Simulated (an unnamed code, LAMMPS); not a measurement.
# Gaps and forces of Ga2O3 with crystalline order left by the classical run (80 atoms) up the ladder of functionals, part 2 of 4

What does exact exchange change in Ga2O3 with crystalline order left by the classical run (80 atoms)?

unnamed code; Kohn-Sham DFT, PBE, PAW (set soft_2), plane waves.

The cell: 32 Ga and 48 O. The quench rate of 20 K/ps is orders of magnitude faster than experiment. The network of bonds at the start is that of the classical potential that made the cell. Only the Γ point is sampled, in a cell whose shortest periodic width is 9 Å.

So far. Step 3 (Plane-wave single point): The r.m.s. force component of 0.37 eV/Å and the pressure of 6.4 GPa set the scale for the differences below.

### 4. Functional HSE06

HSE06 mixes in a quarter of exact exchange at short range, which counters self-interaction, at a higher cost.

This step: Kohn-Sham DFT, HSE06, PAW (set soft_2), plane waves (unnamed code).

File input.yaml:

```yaml
crystal:
  lattice:
    - [9.33223, 0.0, 0.0]
    - [0.0, 9.33223, 0.0]
    - [0.0, 0.0, 9.33223]
  atoms:
    [... the 80 atom lines of step 3 ...]
kpoints:
  mp_grid: { grid: [1, 1, 1] }
hamiltonian:
  xc: hse06
scf:
  occupations: { method: gaussian, width: 0.025 }
output:
  forces: true
  stress: true
  populations: true
  dos:
    method: { smearing: { sigma: 0.08 } }
    de: 0.1
    projected: { site_lists: { Ga: [Ga], O: [O] } }
  eigenvalues: true
```

Launch:

```console
> dft run input.yaml --threads 4 --pin off --max-ram 8192MiB --backend cpu --events-out ev --progress --plain --runs-dir out
```

The program printed:

```text
Warning: output.stress: scf.convergence.dr2_threshold = 1e-7 eV (the SCF's general default) is looser than the 1.6e-9 eV advised for a printed stress (1e-10 eV for each atom of the cell: 80, of which 16 are counted). What an SCF threshold leaves in a stress goes as its square root, and in the free energy as the threshold itself, and one threshold admits the most on a small cell: [...]
Warning: output.stress: scf.exx.energy_threshold = 1e-6 eV is looser than the 1.6e-7 eV advised for a stress under a hybrid functional (1e-8 eV for each atom of the cell: 80, of which 16 are counted). Every SCF of the exchange loop can meet its threshold on dr2 while the loop round them stops early: [...]
exact exchange: scf.exx.singularity resolves to wigner_seitz, which cuts the screened interaction at the faces of the exchange supercell's Wigner-Seitz cell, so that each pair interacts once, at the shortest of its separations (the periodic images that this leaves out come, [...]
[...]
Crystal: 80 atoms, lattice volume = 812.749 Å³
Basis set: ecut = 420 eV, 15895 PW (Γ), exchange–correlation on 128×128×128 points (8 copies of the dense FFT grid, shifted against one another)
Bands: 432, of which v1, the nominal top of the filled ones, is band 352 counted from 1 (351 counted from 0)
Symmetry: 1 space group operations
[...]
k-points: 1
[...]
SCF iter   1: F=—  HF=-148311.048333 eV  |F-HF|=—  |Δ(HF+E_count)|=         —  Δρ=2.62e-3  dr2=5.33e-2  ethr=1.77e-3  ⟨swp⟩=11.0  Hψ=1922  notcnv=0
[...]
SCF iter   4: F=—  HF=-148311.059391 eV  |F-HF|=—  |Δ(HF+E_count)|=   1.51e-3  Δρ=3.93e-4  dr2=8.22e-4  ethr=3.43e-7  ⟨swp⟩=4.0  Hψ=957  notcnv=0  defer=11
SCF iter   5: F=-148311.059584 eV  HF=-148311.059580 eV  |F-HF|=3.79e-6  |Δ(HF+E_count)|=   1.90e-4  Δρ=1.09e-4  dr2=5.77e-5  ethr=1.17e-7  ⟨swp⟩=4.0  Hψ=938  notcnv=0  defer=9
SCF 1 stopped early in 5 iterations: F = -148311.059584 eV  dr2 = 5.77e-5
[...]
Exchange kernel: α = 0.2500, screened, ω = 0.2079 Å⁻¹, Wigner–Seitz truncation, v(0) = 870.1332 eV·Å³, q-mesh 1×1×1, nearest image of the exchange supercell L = 9.33 Å, pair-density grid 45×45×45, without the augmentation charges, whose exchange is taken in its separable form (sized by the pseudopotential files, [...]
Frozen-core exchange: fock
SCF iter   1: F=—  HF=-148321.673283 eV  |F-HF|=—  |Δ(HF+E_count)|=         —  Δρ=1.76e-2  dr2=1.07e0  ethr=8.20e-8  ⟨swp⟩=16.0  Hψ=2420  notcnv=0
[...]
SCF iter   7: F=—  HF=-148321.570235 eV  |F-HF|=—  |Δ(HF+E_count)|=   6.16e-4  Δρ=1.50e-4  dr2=1.91e-4  ethr=8.20e-8  ⟨swp⟩=4.0  Hψ=939  notcnv=0
SCF iter   8: F=-148321.570184 eV  HF=-148321.570185 eV  |F-HF|=1.69e-6  |Δ(HF+E_count)|=   4.93e-5  Δρ=2.77e-5  dr2=1.88e-5  ethr=2.52e-8  ⟨swp⟩=3.0  Hψ=896  notcnv=0
SCF 2 stopped early in 8 iterations: F = -148321.570184 eV  dr2 = 1.88e-5
  Residual-converged pass: ⟨swp⟩=4.0  Hψ=1282  notcnv=0  max |occ|·‖R‖ = 5.1e-6 eV (tolerance 6.7e-6 eV)  dr2=1.84e-5  dr2_onsite=3.72e-7  max |Δocc| = 0.0e0
hybrid outer 1: dexx = +4.048e-1 eV, tail = 9.80e-4 eV
[...]
Frozen-core exchange: fock
SCF iter   1: F=—  HF=-148321.558757 eV  |F-HF|=—  |Δ(HF+E_count)|=         —  Δρ=6.53e-5  dr2=2.73e-5  ethr=6.96e-7  ⟨swp⟩=15.0  Hψ=1155  notcnv=0
[...]
SCF iter   5: F=—  HF=-148321.558785 eV  |F-HF|=—  |Δ(HF+E_count)|=   1.61e-7  Δρ=1.86e-6  dr2=4.17e-8  ethr=3.62e-11  ⟨swp⟩=5.0  Hψ=1016  notcnv=0  defer=5
SCF iter   6: F=-148321.558785 eV  HF=-148321.558785 eV  |F-HF|=1.16e-10  |Δ(HF+E_count)|=   8.21e-9  Δρ=3.83e-7  dr2=3.90e-9  ethr=4.21e-12  ⟨swp⟩=4.0  Hψ=907  notcnv=0
SCF 3 converged in 6 iterations: F = -148321.558785 eV  dr2 = 3.90e-9
[...]
hybrid outer 2: dexx = +1.676e-5 eV, tail = 3.38e-7 eV, Δε = 2.00e-3 eV (about 4.40e-5 eV left of the loop's levels), ΔF = 6.95e-3 eV/Å (tail 8.15e-4)
[...]
Frozen-core exchange: fock
SCF iter   1: F=—  HF=-148321.558781 eV  |F-HF|=—  |Δ(HF+E_count)|=         —  Δρ=1.95e-6  dr2=2.93e-8  ethr=2.40e-10  ⟨swp⟩=20.0  Hψ=1368  notcnv=6
[...]
SCF iter   2: F=-148321.558781 eV  HF=-148321.558781 eV  |F-HF|=5.82e-10  |Δ(HF+E_count)|=   6.14e-9  Δρ=4.47e-7  dr2=3.34e-9  ethr=4.46e-12 (applied; sched 3.49e-12)  ⟨swp⟩=3.0  Hψ=951  notcnv=0
SCF 4 converged in 2 iterations: F = -148321.558781 eV  dr2 = 3.34e-9
[...]
hybrid SCF converged: 3 outer / 16 inner (+5 warm-up), last move |dexx| = 1.06e-8 eV, tail = 7.31e-9 eV
Stability not checked: this state was not tested for a lower state beside it, because the functional holds exact exchange (a hybrid, or Hartree-Fock), whose exchange loop this test does not read (fock_operator; see scf.lower_state_search)
Free energy (F): -148321.558781 eV
Frozen-core exchange: fock
[...]
Internal energy: -148321.558781 eV  (E = F + TS)
E sigma→0 (E₀):  -148321.558781 eV
Fermi energy:    9.452060 eV
[...]
Σ components = -148321.558781   (vs F -148321.558781, Δ=2.91e-11)
--- Forces (eV/Å), atoms counted from 1 ---
  atom   1  Ga    -0.34281744     0.37679717     0.08765271
  atom   2  Ga     0.53751430    -0.58418110    -0.08035955
  atom   3  Ga     0.09900478     0.41638138     0.95431630
  atom   4  Ga     0.29123804     0.15667858    -0.25413945
[...]
atom  80  O     -0.11488424    -0.16938566     0.54358330
  max |Σ_I F_I| component: 4.01e-4 eV/Å
--- Stress (GPa, compression-positive) ---
       -7.993577      -0.537125      -0.551293
       -0.537125      -1.437393       1.883709
       -0.551293       1.883709       2.046564
  P = ⅓ Tr σ = -2.4615 GPa (-24.615 kbar)
--- Band table (eV) ---
[...]
--- Löwdin populations: 80 sites ---
  site symbol       q [e]
     0     Ga     11.9075
     1     Ga     11.8817
     2     Ga     11.8345
[...]
79      O      6.6944
  spilling = 0.003403 (of n_electrons = 704.000000)
```

It took 4.8 min on 4 threads of Arm Neoverse V1, shared host; peak memory 3 GiB.

The program notes that the exchange threshold is loose for the stress and the SCF threshold is loose for the stress.

Forces differ from the reference by 101 meV/Å r.m.s., 27 % of their size; the pressure by -8.8 GPa and the gap by +1.8 eV. It took 4.8 min and 21 cycles; the reference's time can't be set against it, since the two runs asked for unlike analyses.

Numbers from this run:

* free energy: -148321.5588 eV
* free energy per atom: -1854.0195 eV/atom
* SCF cycles: 21
* pressure: -2.461 GPa
* r.m.s. force component: 0.4126 eV/Å
* longest force: 1.617 eV/Å
* Fermi energy: 9.452 eV
* gap (highest filled to lowest empty level): 3.913 eV
* spilling of the projection: 0.003403

Length of the force by element and coordination:

```
element  coordination  atoms  mean length of the force (eV/Å)  spread   least   most
     Ga           all     32                            0.661   0.299  0.0857   1.26
     Ga             4      5                            0.784   0.448  0.0857   1.19
     Ga             5      5                            0.512   0.126   0.354  0.665
     Ga             6     22                            0.666   0.270   0.276   1.26
      O           all     48                            0.632   0.317  0.0912   1.62
      O             3     17                            0.583   0.273   0.133   1.07
      O             4     29                            0.668   0.346  0.0912   1.62
      O             5      2                            0.527  0.0355   0.492  0.562
```

Löwdin charges by element and coordination (they lack the spilled electrons, 0.030 e an atom on average):

```
element  coordination  atoms  mean charge (e)  spread   least    most
     Ga           all     32             1.12  0.0237    1.09    1.18
     Ga             4      5             1.17   0.013    1.14    1.18
     Ga             5      5             1.12  0.0095    1.11    1.14
     Ga             6     22             1.11  0.0107    1.09    1.13
      O           all     48           -0.696  0.0171  -0.743  -0.667
      O             3     17           -0.705  0.0092  -0.728  -0.688
      O             4     29           -0.691  0.0187  -0.743  -0.667
      O             5      2           -0.700  0.0094  -0.709  -0.690
```

States in the cell by windows of 1 eV, zero at the Fermi level; the larger projections on atomic orbitals stand beside the total:

| from (eV) | to (eV) | total | O p | Ga p | Ga d |
| --- | --- | --- | --- | --- | --- |
| -18 | -17 | 57.1 | 1.2 | 0.1 | 55.5 |
| -17 | -16 | 238.0 | 2.6 | 1.2 | 230.1 |
| -16 | -15 | 24.9 | 0.3 | 0.4 | 20.1 |
| -15 | -10 | 0.0 | 0.0 | 0.0 | 0.0 |
| -10 | -9 | 6.8 | 4.2 | 0.3 | 0.1 |
| -9 | -8 | 28.2 | 18.1 | 1.8 | 0.5 |
| -8 | -7 | 24.6 | 16.9 | 2.9 | 0.4 |
| -7 | -6 | 34.1 | 24.9 | 4.9 | 0.5 |
| -6 | -5 | 33.2 | 26.1 | 4.8 | 0.4 |
| -5 | -4 | 44.0 | 37.4 | 4.7 | 0.6 |
| -4 | -3 | 53.2 | 48.6 | 2.6 | 0.8 |
| -3 | -2 | 62.0 | 59.2 | 0.8 | 0.9 |
| -2 | -1 | 2.0 | 2.0 | 0.0 | 0.0 |
| -1 | 1 | 0.0 | 0.0 | 0.0 | 0.0 |
| 1 | 2 | 1.8 | 0.0 | 0.0 | 0.0 |
| 2 | 3 | 0.2 | 0.0 | 0.0 | 0.0 |
| 3 | 4 | 0.0 | 0.0 | 0.0 | 0.0 |
| 4 | 5 | 6.0 | 1.3 | 1.2 | 0.0 |

The curve was stored every 0.100 eV, coarse against its broadening of 0.08 eV, so these counts are rough.

Between -23 and -18 eV lie 96 more states.

The levels nearest the highest filled one (over half full), pooled over k-points and spins:

| level less the highest filled one (eV) | occupation |
| --- | --- |
| -0.333 | 2 |
| -0.270 | 2 |
| -0.247 | 2 |
| -0.173 | 2 |
| -0.0273 | 2 |
| 0 | 2 |
| 3.91 | 0 |
| 6.57 | 0 |
| 6.71 | 0 |
| 6.93 | 0 |
| 7.05 | 0 |
| 7.07 | 0 |

### 5. Functional r2SCAN (500 eV)

The meta-GGA r2SCAN uses the kinetic energy density as well as the density and its gradient. Besides, the cutoff goes from 420 to 500 eV.

This step: Kohn-Sham DFT, r2SCAN, PAW (set soft_2), plane waves (unnamed code).

input.yaml, as its differences from that of step 4:

```diff
@@ -10,3 +10,3 @@
 hamiltonian:
-  xc: hse06
+  xc: r2scan
 scf:
```

The program printed:

```text
[...]
Crystal: 80 atoms, lattice volume = 812.749 Å³
Basis set: ecut = 500 eV, 20479 PW (Γ), exchange–correlation on 288×288×288 points (64 copies of the dense FFT grid, shifted against one another)
Bands: 432, of which v1, the nominal top of the filled ones, is band 352 counted from 1 (351 counted from 0)
Symmetry: 1 space group operations
[...]
k-points: 1
[...]
SCF iter   1: F=—  HF=-148611.768425 eV  |F-HF|=—  |Δ(HF+E_count)|=         —  Δρ=1.52e-2  dr2=9.71e-1  dr2_τ=3.16e0  ethr=1.77e-3  ⟨swp⟩=6.0  Hψ=1625  notcnv=0
[...]
SCF iter   9: F=—  HF=-148613.187566 eV  |F-HF|=—  |Δ(HF+E_count)|=   5.18e-9  Δρ=5.13e-6  dr2=1.69e-7  dr2_τ=2.43e-8  ethr=8.09e-11  ⟨swp⟩=2.0  Hψ=712  notcnv=0  defer=72
SCF iter  10: F=-148613.187566 eV  HF=-148613.187566 eV  |F-HF|=1.80e-9  |Δ(HF+E_count)|=   3.84e-8  Δρ=8.71e-7  dr2=6.05e-9  dr2_τ=5.13e-10  ethr=1.42e-11  ⟨swp⟩=11.0  Hψ=2027  notcnv=0
SCF 1 converged in 10 iterations: F = -148613.187566 eV  dr2 = 6.05e-9
[...]
SCF converged after 10 iterations
Free energy (F): -148613.187566 eV
[...]
Internal energy: -148613.187566 eV  (E = F + TS)
E sigma→0 (E₀):  -148613.187566 eV
Fermi energy:    9.725937 eV
[...]
Σ components = -148613.187566   (vs F -148613.187566, Δ=0.00e0)
--- Forces (eV/Å), atoms counted from 1 ---
  atom   1  Ga    -0.33427166     0.36431123     0.09258599
  atom   2  Ga     0.52122525    -0.57326315    -0.09588222
  atom   3  Ga     0.10033333     0.41043658     0.92047853
  atom   4  Ga     0.27109920     0.17270690    -0.24285105
[...]
atom  80  O     -0.11527011    -0.14696023     0.50103433
  max |Σ_I F_I| component: 4.20e-5 eV/Å
--- Stress (GPa, compression-positive) ---
       -7.731626      -0.537601      -0.556059
       -0.537600      -1.365243       1.884678
       -0.556057       1.884679       2.096795
  P = ⅓ Tr σ = -2.3334 GPa (-23.334 kbar)
--- Band table (eV) ---
[...]
--- Löwdin populations: 80 sites ---
  site symbol       q [e]
     0     Ga     11.9155
     1     Ga     11.8941
     2     Ga     11.8511
[...]
79      O      6.6873
  spilling = 0.003328 (of n_electrons = 704.000000)
```

Elapsed: 43 s, on 4 threads; peak memory 2.5 GiB; 2.8 min of CPU time.

Forces differ from the reference by 76 meV/Å r.m.s., 20 % of their size; the pressure by -8.7 GPa and the gap by +0.66 eV. It took 43 s and 10 cycles; the reference's time can't be set against it, since the two runs asked for unlike analyses.

### 6. Functional LDA

LDA has no gradient correction and tends to overbind.

This step: Kohn-Sham DFT, LDA, PAW (set soft_2), plane waves (unnamed code).

input.yaml, as its differences from that of step 5:

```diff
@@ -10,3 +10,3 @@
 hamiltonian:
-  xc: r2scan
+  xc: lda
 scf:
```

The program printed:

```text
[...]
Crystal: 80 atoms, lattice volume = 812.749 Å³
Basis set: ecut = 420 eV, 15895 PW (Γ)
Bands: 432, of which v1, the nominal top of the filled ones, is band 352 counted from 1 (351 counted from 0)
Symmetry: 1 space group operations
[...]
k-points: 1
[...]
SCF iter   1: F=—  HF=-145302.506897 eV  |F-HF|=—  |Δ(HF+E_count)|=         —  Δρ=1.82e-2  dr2=2.19e0  ethr=1.77e-3  ⟨swp⟩=6.0  Hψ=1583  notcnv=0
[...]
SCF iter   9: F=—  HF=-145301.850858 eV  |F-HF|=—  |Δ(HF+E_count)|=   9.82e-8  Δρ=5.36e-6  dr2=1.80e-7  ethr=9.85e-11  ⟨swp⟩=2.0  Hψ=712  notcnv=0  defer=72
SCF iter  10: F=-145301.850858 eV  HF=-145301.850858 eV  |F-HF|=1.42e-8  |Δ(HF+E_count)|=   3.58e-8  Δρ=1.66e-6  dr2=2.15e-8  ethr=1.42e-11  ⟨swp⟩=11.0  Hψ=1999  notcnv=0
SCF 1 converged in 10 iterations: F = -145301.850858 eV  dr2 = 2.15e-8
[...]
SCF converged after 10 iterations
Free energy (F): -145301.850858 eV
[...]
Internal energy: -145301.850858 eV  (E = F + TS)
E sigma→0 (E₀):  -145301.850858 eV
Fermi energy:    9.392976 eV
[...]
Σ components = -145301.850858   (vs F -145301.850858, Δ=0.00e0)
--- Forces (eV/Å), atoms counted from 1 ---
  atom   1  Ga    -0.33295581     0.37764172     0.08253949
  atom   2  Ga     0.51074886    -0.57057946    -0.09342922
  atom   3  Ga     0.08845297     0.39526323     0.88685184
  atom   4  Ga     0.27004473     0.13403918    -0.22342411
[...]
atom  80  O     -0.10641217    -0.18499289     0.49530536
  max |Σ_I F_I| component: 7.95e-5 eV/Å
--- Stress (GPa, compression-positive) ---
      -12.476544      -0.503413      -0.534894
       -0.503413      -6.537945       1.754471
       -0.534894       1.754471      -3.273312
  P = ⅓ Tr σ = -7.4293 GPa (-74.293 kbar)
--- Band table (eV) ---
[...]
--- Löwdin populations: 80 sites ---
  site symbol       q [e]
     0     Ga     12.0431
     1     Ga     12.0256
     2     Ga     11.9743
[...]
79      O      6.6038
  spilling = 0.003173 (of n_electrons = 704.000000)
```

Wall time 17 s (4 threads); peak memory 1.2 GiB.

Forces differ from the reference by 97 meV/Å r.m.s., 26 % of their size; the pressure by -14 GPa and the gap by -0.091 eV.

### 7. Functional PBE0

PBE0 mixes in a quarter of exact exchange at all ranges.

This step: Kohn-Sham DFT, PBE0, PAW (set soft_2), plane waves (unnamed code).

input.yaml, as its differences from that of step 6:

```diff
@@ -10,3 +10,3 @@
 hamiltonian:
-  xc: lda
+  xc: pbe0
 scf:
```

The program printed:

```text
[...]
Crystal: 80 atoms, lattice volume = 812.749 Å³
Basis set: ecut = 420 eV, 15895 PW (Γ), exchange–correlation on 128×128×128 points (8 copies of the dense FFT grid, shifted against one another)
Bands: 432, of which v1, the nominal top of the filled ones, is band 352 counted from 1 (351 counted from 0)
Symmetry: 1 space group operations
[...]
k-points: 1
[...]
SCF iter   1: F=—  HF=-148311.007448 eV  |F-HF|=—  |Δ(HF+E_count)|=         —  Δρ=2.60e-3  dr2=5.33e-2  ethr=1.77e-3  ⟨swp⟩=11.0  Hψ=1921  notcnv=0
[...]
SCF iter   4: F=—  HF=-148311.018559 eV  |F-HF|=—  |Δ(HF+E_count)|=   1.55e-3  Δρ=3.95e-4  dr2=8.52e-4  ethr=3.41e-7  ⟨swp⟩=4.0  Hψ=961  notcnv=0  defer=12
SCF iter   5: F=-148311.018737 eV  HF=-148311.018733 eV  |F-HF|=4.04e-6  |Δ(HF+E_count)|=   1.73e-4  Δρ=1.07e-4  dr2=5.59e-5  ethr=1.21e-7  ⟨swp⟩=4.0  Hψ=938  notcnv=0  defer=10
SCF 1 stopped early in 5 iterations: F = -148311.018737 eV  dr2 = 5.59e-5
[...]
Frozen-core exchange: fock
SCF iter   1: F=—  HF=-148326.984929 eV  |F-HF|=—  |Δ(HF+E_count)|=         —  Δρ=1.66e-2  dr2=9.54e-1  ethr=7.93e-8  ⟨swp⟩=14.0  Hψ=2429  notcnv=0
[...]
SCF iter   6: F=—  HF=-148327.044523 eV  |F-HF|=—  |Δ(HF+E_count)|=   1.01e-3  Δρ=3.19e-4  dr2=1.03e-3  ethr=7.93e-8  ⟨swp⟩=4.0  Hψ=1280  notcnv=0
SCF iter   7: F=-148327.044290 eV  HF=-148327.044303 eV  |F-HF|=1.30e-5  |Δ(HF+E_count)|=   2.21e-4  Δρ=5.62e-5  dr2=7.86e-5  ethr=7.93e-8  ⟨swp⟩=4.0  Hψ=881  notcnv=0
SCF 2 stopped early in 7 iterations: F = -148327.044290 eV  dr2 = 7.86e-5
[...]
hybrid outer 1: dexx = +5.075e-1 eV, tail = 1.12e-3 eV
Frozen-core exchange: fock
SCF iter   1: F=—  HF=-148327.033302 eV  |F-HF|=—  |Δ(HF+E_count)|=         —  Δρ=7.09e-5  dr2=3.42e-5  ethr=7.97e-7  ⟨swp⟩=14.0  Hψ=1099  notcnv=0
[...]
SCF iter   5: F=—  HF=-148327.033340 eV  |F-HF|=—  |Δ(HF+E_count)|=   2.72e-7  Δρ=2.50e-6  dr2=6.84e-8  ethr=3.45e-11  ⟨swp⟩=5.0  Hψ=1074  notcnv=0  defer=4
SCF iter   6: F=-148327.033340 eV  HF=-148327.033340 eV  |F-HF|=2.33e-10  |Δ(HF+E_count)|=   1.42e-8  Δρ=4.54e-7  dr2=7.77e-9  ethr=7.18e-12  ⟨swp⟩=3.0  Hψ=907  notcnv=0
SCF 3 converged in 6 iterations: F = -148327.033340 eV  dr2 = 7.77e-9
[...]
Frozen-core exchange: fock
SCF iter   1: F=—  HF=-148327.033337 eV  |F-HF|=—  |Δ(HF+E_count)|=         —  Δρ=1.94e-6  dr2=2.86e-8  ethr=2.23e-10  ⟨swp⟩=20.0  Hψ=1375  notcnv=6
[...]
SCF iter   2: F=-148327.033337 eV  HF=-148327.033337 eV  |F-HF|=2.62e-10  |Δ(HF+E_count)|=   5.56e-9  Δρ=4.49e-7  dr2=2.81e-9  ethr=4.61e-12 (applied; sched 3.32e-12)  ⟨swp⟩=3.0  Hψ=966  notcnv=0
SCF 4 converged in 2 iterations: F = -148327.033337 eV  dr2 = 2.81e-9
[...]
Free energy (F): -148327.033337 eV
Frozen-core exchange: fock
[...]
Internal energy: -148327.033337 eV  (E = F + TS)
E sigma→0 (E₀):  -148327.033337 eV
Fermi energy:    9.420382 eV
[...]
Σ components = -148327.033337   (vs F -148327.033337, Δ=0.00e0)
--- Forces (eV/Å), atoms counted from 1 ---
  atom   1  Ga    -0.34186171     0.38430015     0.08745757
  atom   2  Ga     0.53720869    -0.58494160    -0.08050519
  atom   3  Ga     0.10027744     0.42089862     0.95946439
  atom   4  Ga     0.29519259     0.14785713    -0.25491497
[...]
atom  80  O     -0.11442056    -0.16585091     0.54789071
  max |Σ_I F_I| component: 4.07e-4 eV/Å
--- Stress (GPa, compression-positive) ---
       -8.130380      -0.541478      -0.555023
       -0.541478      -1.567156       1.879968
       -0.555023       1.879968       1.916668
  P = ⅓ Tr σ = -2.5936 GPa (-25.936 kbar)
--- Band table (eV) ---
[...]
--- Löwdin populations: 80 sites ---
  site symbol       q [e]
     0     Ga     11.9082
     1     Ga     11.8828
     2     Ga     11.8360
[...]
79      O      6.6940
  spilling = 0.003395 (of n_electrons = 704.000000)
```

Wall time 4.7 min (4 threads); peak memory 2.9 GiB.

Forces differ from the reference by 102 meV/Å r.m.s., 27 % of their size; the pressure by -9.0 GPa and the gap by +2.5 eV. It took 4.7 min and 20 cycles; the reference's time can't be set against it, since the two runs asked for unlike analyses.

(Part 2 of 4 ends here.)

[Logs are printed without paths, hosts, clocks, repeated set-up lines and the standing remarks that a program may print on its own settings, such as how far it seeks lower states.]

[Hosts, paths, dates, database ids (printed as entryN), source tags and the programs' standing remarks are cut or masked in the printed files.]
